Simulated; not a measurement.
# A ladder of settings on liquid Na2CO3 at 1100 K (174 atoms), part 2 of 2

Aim: see how far forces, energy, pressure and gap of liquid Na2CO3 at 1100 K (174 atoms) move when the settings change, and what each change costs. A setting counts as converged where the r.m.s. difference of forces stays under 1 % of the r.m.s. force.

Kohn-Sham DFT, PBE, PAW (set soft_2), plane waves.

The cell: 29 C, 87 O and 58 Na. The starting topology of bonds comes from the classical model. The Brillouin zone is sampled at Γ only, in a cell whose shortest periodic width is 14 Å.

So far. Step 4 (Cutoff 350 eV): Forces differ from the reference by 29 meV/Å r.m.s., 1.2 % of their size, over a tolerance of 1 %; the energy by +51 meV/atom and the pressure by +0.14 GPa. Step 5 (Functional LDA): Forces differ from the reference by 321 meV/Å r.m.s., 14 % of their size; the pressure by -4.8 GPa and the gap by -0.13 eV.

### 6. Support functions high

With localised support functions most steps grow linearly with size, though the diagonalisation grows faster unless the density matrix is cut; this run measures error and cost at this size. Besides, the program derives a nominal cutoff of 631 eV for this run, against the reference's 420.

This step: Kohn-Sham DFT, PBE, PAW (set soft_2), localised support functions (high).

Contents of input.yaml:

```yaml
crystal:
  lattice:
    - [13.69749, 0.0, 0.0]
    - [0.0, 13.69749, 0.0]
    - [0.0, 0.0, 13.69749]
  atoms:
    [... the 174 atom lines of step 2 ...]
kpoints:
  mp_grid: { grid: [1, 1, 1] }
hamiltonian:
  xc: pbe
scf:
  occupations: { method: gaussian, width: 0.05 }
  eigensolver: { kind: { support_functions: { accuracy: high } } }
  max_iter: 150
output:
  forces: true
  stress: true
  populations: true
  dos:
    method: { smearing: { sigma: 0.08 } }
    de: 0.1
    projected: { site_lists: { C: [C], Na: [Na], O: [O] } }
  eigenvalues: true
```

Started as:

```
$ dft run input.yaml --threads 16 --pin off --max-ram 31232MiB --backend cpu --events-out ev --progress --plain --runs-dir out
```

Numbers of over 12 decimals in the logs are rounded to 6 here.

Output:

```text
[...]
Crystal: 174 atoms, lattice volume = 2569.940 Å³
Basis set: ecut = 631 eV, 92469 PW (Γ), exchange–correlation on 288×288×288 points (8 copies of the dense FFT grid, shifted against one another)
Bands: 696, of which v1, the nominal top of the filled ones, is band 580 counted from 1 (579 counted from 0)
Symmetry: 1 space group operations
k-points: 1
[...]
SCF iter   1: F=—  HF=-142920.968562 eV  |F-HF|=—  |Δ(HF+E_count)|=         —  Δρ=9.28e-2  dr2=2.01e2  ethr=1.00e-1
[...]
SCF iter  18: F=—  HF=-142896.203780 eV  |F-HF|=—  |Δ(HF+E_count)|=   6.30e-4  Δρ=1.32e-6  dr2=5.34e-8  ethr=1.11e-11  κ⁻¹=1.4e-4(r=7)
SCF iter  19: F=-142896.204139 eV  HF=-142896.204139 eV  |F-HF|=4.63e-9  |Δ(HF+E_count)|=   3.59e-4  Δρ=5.63e-7  dr2=1.49e-8  ethr=4.60e-12
SCF 1 converged in 19 iterations: F = -142896.208394 eV  dr2 = 1.49e-8
[...]
SCF converged after 19 iterations
[...]
Free energy (F): -142896.208394 eV
[...]
Internal energy: -142896.208394 eV  (E = F + TS)
E sigma→0 (E₀):  -142896.208394 eV
Fermi energy:    4.005295 eV
[...]
Σ components = -142896.208394   (vs F -142896.208394, Δ=0.00e0)
--- Forces (eV/Å), atoms counted from 1 ---
  atom   1  C      2.75189613    -0.27342729    -0.50367163
  atom   2  O     -1.30831461     1.56236460    -1.08770470
  atom   3  O     -0.13458170    -1.76964890     1.03929862
  atom   4  O     -1.81533426    -0.22295023     1.01551517
[...]
atom 174  Na     0.02979773    -0.37325626    -0.22420336
  max |Σ_I F_I| component: 9.40e-4 eV/Å
--- Stress (GPa, compression-positive) ---
        5.515107       0.749650       0.808211
        0.749651       6.569287       2.288272
        0.808210       2.288271       6.374235
  P = ⅓ Tr σ = 6.1529 GPa (61.529 kbar)
--- Band table (eV) ---
[...]
--- Löwdin populations: 174 sites ---
  site symbol       q [e]
     0      C      3.3475
     1      O      6.6454
     2      O      6.6462
[...]
173     Na      8.2066
  spilling = 0.006960 (of n_electrons = 1160.000000)
[...]
```

Wall time 7.7 min (16 threads of Arm Neoverse V2, shared host); peak memory 25 GiB.

Keys that differ from the reference: support_functions.accuracy = "high" and scf.max_iter = 150.

Forces differ from the reference by 5.7 meV/Å r.m.s., 0.24 % of their size, well within a tolerance of 1 %; the energy by -5.3 meV/atom and the pressure by -0.024 GPa. It took 7.7 min and 19 cycles; the reference's time can't be set against it, since the two runs asked for unlike analyses. The two runs also began from different starting densities, which bears on cycles and time.

### 7. Cost against change

Differences are against the plane-wave reference (Kohn-Sham DFT, PBE, PAW (set soft_2), plane waves), whose r.m.s. force component is 2.37 eV/Å. Energies are set beside the reference only for runs with its functional, potentials and electron count. The program adds a Pulay correction for the finite basis to its stress, so pressure follows the cutoff otherwise than in a code without one. Times are for 16 threads of Arm Neoverse V2, shared host. The reference's time includes ELF and grids, which some other runs skip.

```tsv
run	Δ force, r.m.s. (meV/Å)	share of r.m.s. force (%)	Δ energy (meV/atom)	Δ pressure (GPa)	Δ gap (eV)	cycles	time	host memory (GiB)
reference	-	-	-	-	-	11	28 s	4.7
support functions medium	5.95	0.251	-5.21	-0.0243	0.0014	15	1.9 min	8.5
cutoff 350 eV	28.6	1.21	51.0	0.14	-0.0042	11	21 s	3.7
functional LDA	321	13.6	-	-4.83	-0.130	11	25 s	4.5
support functions high	5.75	0.243	-5.26	-0.024	0.001	19	7.7 min	25
```

### 8. What the reference run shows

With the settings judged, the reference run is read for its physics.

Neighbours are counted within 3.09 Å (O-Na), 1.73 Å (O-C).

Length of the force by element and coordination:

```tsv
element	coordination	atoms	mean length of the force (eV/Å)	spread	least	most
C	all	29	4.48	1.70	2.03	9.20
Na	all	58	0.671	0.305	0.0657	1.44
Na	2	1	0.451	0	0.451	0.451
Na	3	2	0.514	0.136	0.378	0.649
Na	4	7	0.730	0.294	0.297	1.22
Na	5	21	0.702	0.339	0.175	1.44
Na	6	19	0.607	0.286	0.0657	1.14
Na	7	7	0.751	0.266	0.256	1.17
Na	8	1	0.803	0	0.803	0.803
O	all	87	4.34	2.61	0.618	12.9
O	3	7	4.27	2.02	1.68	8.04
O	4	35	4.40	2.58	0.961	12.9
O	5	32	4.12	2.61	0.618	10.5
O	6	13	4.73	2.90	1.61	11.5
```

Löwdin charges by element and coordination (they lack the spilled electrons, 0.046 e an atom on average):

```tsv
element	coordination	atoms	mean charge (e)	spread	least	most
C	all	29	0.650	0.0233	0.612	0.714
Na	all	58	0.788	0.0158	0.763	0.831
Na	2	1	0.819	0	0.819	0.819
Na	3	2	0.803	0.01	0.793	0.814
Na	4	7	0.795	0.0146	0.781	0.829
Na	5	21	0.785	0.0123	0.771	0.820
Na	6	19	0.782	0.0116	0.765	0.816
Na	7	7	0.793	0.0232	0.763	0.831
Na	8	1	0.805	0	0.805	0.805
O	all	87	-0.649	0.0365	-0.728	-0.578
O	3	7	-0.660	0.0325	-0.711	-0.599
O	4	35	-0.640	0.0398	-0.728	-0.578
O	5	32	-0.653	0.0336	-0.726	-0.593
O	6	13	-0.659	0.0296	-0.698	-0.618
```

Density of states as counts of states in windows of 1 eV (from the Fermi level), total and the larger projections:

```tsv
from (eV)	to (eV)	total	O p	Na s	C p	O s
-18	-11	0.0	0.0	0.0	0.0	0.0
-11	-10	0.4	0.2	0.0	0.0	0.1
-10	-9	39.6	22.4	1.7	0.6	10.9
-9	-8	71.2	42.6	1.4	15.1	9.5
-8	-7	100.5	65.2	1.3	19.1	13.1
-7	-6	20.4	13.0	0.2	4.5	2.3
-6	-5	0.0	0.0	0.0	0.0	0.0
-5	-4	56.5	53.1	2.2	0.2	0.2
-4	-3	128.7	123.4	2.5	0.4	0.4
-3	-2	54.5	53.0	0.6	0.1	0.1
-2	-1	47.0	46.2	0.2	0.0	0.1
-1	0	3.3	3.2	0.0	0.0	0.0
0	1	3.4	0.4	2.3	0.2	0.4
1	2	12.5	1.7	7.5	1.1	1.0
2	3	26.7	3.6	15.2	2.9	1.5
3	4	45.1	10.5	14.9	10.8	1.2
4	5	48.3	8.8	17.0	8.8	1.1
```

Between -26 and -18 eV lie 522 more states.

The stored curve holds about 1044 of the 1160 electrons; the rest, give or take the few that broadening carries across the Fermi level, lie in deeper levels below its range.

The levels nearest the highest filled one (over half full), pooled over k-points and spins:

```tsv
level less the highest filled one (eV)	occupation
-0.862	2
-0.805	2
-0.792	2
-0.751	2
-0.458	2
0	2
0.923	0
1.45	0
1.87	0
1.96	0
2.18	0
2.31	0
```

Electrostatic potential energy in the ac plane at fractional y = 0.291, with atoms of O and C and Na within 0.2 Å of it. With pseudopotentials it is smooth inside the atoms' cores, unlike the true potential.

Values in eV, 13 rows by 16 columns, each cell a mean:
```
  6   5   6   6   6   6   7   6   6   4 -28  -2   8   7   7   7
  7   5   4 -27  -5   6   7   4   5   8   8   8   7   7   8   8
  2 -15   1  -4   3   4   7   8   8   8   8   7   6   5   5   6
  2  -8   1   4   3   3   6 -16 -10   8   8   8   6   3   3   4
  5   4   3  -1   2   5   8  -3  -1   8   8  -4  -8   5   3   4
  5   2   2  -3   2   6   6   4   5  -1  -7 -28 -11   7   4   3
  6 -22  -5   7  -1   5   4  -2   2  -7 -11 -29 -20   7   5   4
  7   5   6   6 -26 -11   5   4   5   7   7   0 -15   6   5   6
  6   4   4   6  -8 -29 -13   6   5   0 -15   1   7   6   3   5
  7   7   7   8   5  -1  -8   6   4  -3 -26  -3   7   7   5   6
  6   4   3   8   7   6   6   5   5   5   5   7   8   6   6   7
  5  -6 -34  -1   3   1   5   7   0  -8  -6   7   4 -21  -9   6
  6   5   4   6   4   4   7   3 -25 -22 -26   4   4 -12  -3   6
```
Columns run along a (13.7 Å; values clipped at the 3rd and 97th percentile), rows up along c (13.7 Å). Atoms in or near the plane, at fractional coordinates: O at (0.22, 0.86), C at (0.71, 0.53), O at (0.76, 0.45), C at (0.62, 0.06), O at (0.66, 0.97), O at (0.49, 0.70), O at (0.29, 0.43), O at (0.15, 0.11), Na at (0.85, 0.08), Na at (0.65, 0.29).

ELF in the ac plane at fractional y = 0.291, with atoms of O and C and Na within 0.2 Å of it. It is the smooth field of the valence electrons, not physical close to the nuclei.

Ten even steps from '0' (0.00) to '9' (0.87), each cell a mean:
```
000000000000000000356315857996100000000
000002567642111100000027999974000110000
000015998874125630000003565420000000000
000002897883147861000000000000000000000
003541279961013420111000000000000000001
015663025410000014786300000000000000000
002441000000000169878720000122100000000
000000000000000489878730002677630000000
100000002200000368986300004899996100011
111220025520000011210035412787997300001
014676202200000000100399875467431000000
048989830024442001430399887357544200000
179999721688986200110289843586699610000
036764204986885100000155301698898400000
000000003788852122100000000478852000000
000000000256567787520001343101100000000
000000000145588898630004646510133200000
000000000122248998410003656400478741000
000000000000013663000000111000368752000
002234664100000100000013554300023320000
124687899300000001343113676520002220001
542486698301210004898655785210046564014
751159986100000015997794255200046564026
420014431000000004899854787763002220013
```
Columns run along a (13.7 Å), rows up along c (13.7 Å). Atoms in or near the plane, at fractional coordinates: O at (0.22, 0.86), C at (0.71, 0.53), O at (0.76, 0.45), C at (0.62, 0.06), O at (0.66, 0.97), O at (0.49, 0.70), O at (0.29, 0.43), O at (0.15, 0.11), Na at (0.85, 0.08), Na at (0.65, 0.29).

Mean Löwdin charges: C +0.65, Na +0.79, O -0.65 e (they miss 0.69 % of the electrons, so they add up to more than the cell's charge). The largest share in the top eV of filled states is O p (99 % of the projected weight), and in the lowest eV of empty states Na s (62 % of the projected weight).

### 9. Structure statistics

Bonds and neighbours are counted at the geometry of the runs.

Density 1.99 g/cm³, 14.77 Å³ an atom.

Pair distribution functions g(r), in bins of 0.2 Å:

```tsv
r (Å)	total	O-O	O-Na	O-C	Na-Na	Na-C	C-C
1.10	0.34	0.00	0.00	2.06	0.00	0.00	0.00
1.30	3.33	0.00	0.00	20.00	0.00	0.00	0.00
1.50	0.00	0.00	0.00	0.00	0.00	0.00	0.00
1.70	0.00	0.00	0.00	0.00	0.00	0.00	0.00
1.90	0.02	0.07	0.00	0.00	0.00	0.00	0.00
2.10	0.99	3.17	0.57	0.00	0.00	0.00	0.00
2.30	1.36	1.73	2.73	0.00	0.00	0.23	0.00
2.50	1.09	0.00	3.08	0.00	0.19	0.39	0.00
2.70	1.02	0.11	2.03	0.00	0.26	2.58	0.00
2.90	0.94	0.38	1.11	0.14	0.78	3.33	0.00
3.10	0.80	0.73	0.78	0.25	0.88	1.96	0.00
3.30	0.91	0.82	0.73	0.26	1.55	2.20	0.22
3.50	0.91	1.09	0.66	0.52	1.24	1.69	0.19
3.70	1.10	0.83	1.04	0.97	1.86	1.35	0.71
3.90	1.03	1.09	0.92	1.20	1.44	0.52	0.95
4.10	1.07	1.00	1.04	1.55	1.05	0.76	0.58
4.30	1.01	1.23	0.91	1.19	1.19	0.43	0.80
4.50	1.00	1.27	0.90	1.26	0.76	0.48	1.44
4.70	1.00	1.09	0.78	1.55	0.90	0.47	1.85
4.90	1.05	1.16	0.89	1.32	1.08	0.48	2.44
5.10	0.98	1.27	0.86	1.25	0.80	0.40	1.31
5.30	1.06	1.06	1.06	1.02	0.96	0.93	2.27
5.50	0.96	0.79	0.99	1.16	0.96	0.88	1.29
5.70	1.07	1.15	1.00	1.04	1.06	1.12	1.26
5.90	1.06	0.97	1.06	0.99	1.03	1.46	0.84
6.10	1.02	0.99	1.02	1.03	0.99	1.22	0.72
6.30	0.97	0.89	1.01	0.88	0.86	1.31	0.74
6.50	0.99	0.90	1.10	0.84	1.06	1.15	0.63
```

Bonds by pair of elements; cutoffs follow the first minimum of g(r), held within bounds set by covalent radii, and pairs that aren't listed don't count as bonded:

```tsv
pair A-B	cutoff (Å)	bonds	mean length (Å)	spread (Å)	shortest (Å)	B about A	A about B
O-Na	3.09	312	2.57	0.237	2.10	3.59	5.38
O-C	1.73	87	1.27	0.05	1.16	1	3
```

How many atoms have how many bonded neighbours:

```tsv
element	mean	2	3	4	5	6	7	8
C	3	0	29	0	0	0	0	0
Na	5.38	1	2	7	21	19	7	1
O	4.59	0	7	35	32	13	0	0
```

Bond angles (no mean is given where the spread exceeds 20°):

```tsv
angle	count	mean (°)	spread (°)
O-Na-O	719	-	-
Na-O-Na	434	-	-
C-O-Na	312	-	-
O-C-O	87	119	5.6
```

Bond length by coordination (bonds to H left out):

```tsv
element	coordination	atoms	mean bond length (Å)
Na	2	1	2.73
Na	3	2	2.42
Na	4	7	2.47
Na	5	21	2.54
Na	6	19	2.60
Na	7	7	2.61
Na	8	1	2.64
O	3	7	2.04
O	4	35	2.20
O	5	32	2.33
O	6	13	2.41
```

For some of the pairs, g(r) has its first main peak near 2.2 Å (O-O), 2.4 Å (O-Na), 1.3 Å (O-C) and 2.8 Å (Na-C). Counting bonds as in the table, all C atoms have 3, 36 % of Na atoms have 5 and 40 % of O atoms have 4 bonded neighbours.

A closer look about O94, which has 6 bonded neighbours where the commonest count for O is 4: 13 atoms, nearest first, numbered in the order of the input, with positions taken from that point.

```tsv
atom	x	y	z	distance (Å)	bonds	Löwdin charge (e)	Fx	Fy	Fz (eV/Å)
O94	0.00	0.00	0.00	0.00	6	-0.62	3.70	-3.75	-10.22
C93	-0.67	0.18	0.97	1.19	3	0.68	3.02	2.20	1.12
O95	0.12	0.27	1.93	1.95	5	-0.67	0.60	-0.60	7.89
O96	-1.74	0.75	0.82	2.06	6	-0.64	-7.15	2.04	1.18
Na133	-0.49	2.12	-1.36	2.56	5	0.79	0.65	-0.43	0.33
Na154	2.54	0.19	0.58	2.61	6	0.77	-0.74	0.87	0.01
Na157	1.07	-1.73	-1.68	2.63	6	0.79	-0.34	0.65	-0.27
Na126	-2.68	0.32	-1.22	2.96	5	0.77	-0.17	0.02	-0.03
Na136	0.13	-2.83	0.92	2.98	5	0.78	0.19	-0.18	0.32
O98	1.72	1.37	-2.33	3.20	3	-0.67	-2.03	-1.73	-1.40
O51	-2.09	-2.62	0.62	3.41	5	-0.68	1.33	2.16	-1.39
Na150	-0.71	2.74	2.34	3.67	8	0.81	0.49	-0.18	0.61
O60	-0.53	-1.81	-3.35	3.84	3	-0.60	-1.40	-1.29	2.81
```

The column of bonds counts only the pairs O-Na within 3.09 Å, O-C within 1.73 Å; other neighbours, such as metal atoms beside each other in a compound, aren't counted, and periodic images can show an atom twice.

### 10. Results

| Property | Result |
| --- | --- |
| free energy per atom | -821.2373 eV/atom |
| pressure | 6.177 GPa |
| r.m.s. force component | 2.368 eV/Å |
| gap (highest filled to lowest empty level) | 0.9234 eV |
| wall time of the 5 DFT runs | 11 min |

What this shows: No finished run tests a higher cutoff or a denser k-mesh on its own, so convergence there is open. Of the numerical variants, support functions high (0.24 %) and support functions medium (0.25 %) stay within 1 % of the reference; cutoff 350 eV (1.2 %) lies over 1 %. The change to functional LDA moves the forces by 321 meV/Å r.m.s. (14 %). At 174 atoms the fastest of the runs at a preset level, support functions medium, takes roughly 4.0 times the time of plane waves (whose run also made extra analyses, so the like-for-like ratio is larger), in 15 SCF cycles against 11. In energy the support functions at preset levels lie below plane waves at 420 eV. Their grid holds more waves than that cutoff, so part of the difference is likely the reference's own basis error.

The highest filled and lowest empty levels differ by 0.923 eV (at Γ alone); a semilocal functional tends to put such gaps too low. In a disordered cell it changes from sample to sample and from frame to frame. Counting bonds as in the table, all C atoms have 3, 36 % of Na atoms have 5 and 40 % of O atoms have 4 bonded neighbours.

What to keep in mind: The force components of 2.4 eV/Å r.m.s. come partly from thermal motion and partly from the difference between the classical potential and DFT. The pressure of 6.2 GPa is that of one thermal frame, in which the classical model's bond lengths enter as well as the volume, without the kinetic term.

[Logs are printed without paths, hosts, clocks, repeated set-up lines and the standing remarks that a program may print on its own settings, such as how far it seeks lower states.]

[Hosts, paths, dates, database ids (printed as entryN), source tags and the programs' standing remarks are cut or masked in the printed files.]
